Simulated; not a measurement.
Computed results, one entry a study.

### λ, α²F and ρ(T) of Ru-Os-Ru stack of (111) layers

The cell holds 3 atoms: 2 Ru and 1 Os. Its edges and angles: a = 2.685 Å, b = 2.685 Å, c = 32.649 Å, α = 90.0°, β = 90.0°, γ = 120.0°. Vacuum lies along c.

| Item | Value |
| --- | --- |
| method | DFT PBE, scalar-relativistic, plane waves, PAW; PAW set soft_1 |
| program | unnamed code |
| settings of one run | cutoff 420 eV, 12×12×1 k-mesh, Methfessel-Paxton occupations, smearing width 0.2 eV, 24×24×1 scattering mesh, 3×3×1 q-mesh, PAW set soft 1 |
| cost | 9 runs, 19 min in all on 4 threads of Arm Neoverse V1, shared host (the runs of this entry) |
| notes | In doubt: the program doubts the meshes or the phonons of the coupling sums (in some of the runs), which bears on λ, Tc and transport values. Values taken over the cell’s volume include its vacuum. The program’s warnings: symmetry narrowed by fft grid and vibrations at or below zero. No spin–orbit coupling, which matters for Os. The structure is a hand-built model. In the run quoted no mode is imaginary at the wavevectors of the 3×3×1 mesh; wavevectors off that mesh are interpolated. Only scattering by harmonic phonons counts; impurities, grain boundaries and thermal expansion are left out. The structure was built by hand as an ordered model, and its stability against other phases was not tested. |
| run | PBE, q 3×3×1, k 12×12×1, scattering 24×24×1 |
| coupling constant λ | 0.573 |
| log mean phonon energy ħω_log | 16.8 meV |
| states at the Fermi level | 1.40 states/eV/spin/cell |
| sheet resistance at 300 K | 99.9 Ω per square |
| change between its two finest scattering meshes | λ 5 % |
| time of that run | 6 min |

On the last rung that gave a resistivity at the base settings (q 3×3×1, k 12×12×1, scattering 24×24×1), Ru-Os-Ru stack of (111) layers has λ = 0.57 and a phonon-limited sheet resistance of 99.9 Ω per square at 300 K.

[Hosts, paths, dates, database ids (printed as entryN), source tags and the programs' standing remarks are cut or masked in the printed files.]
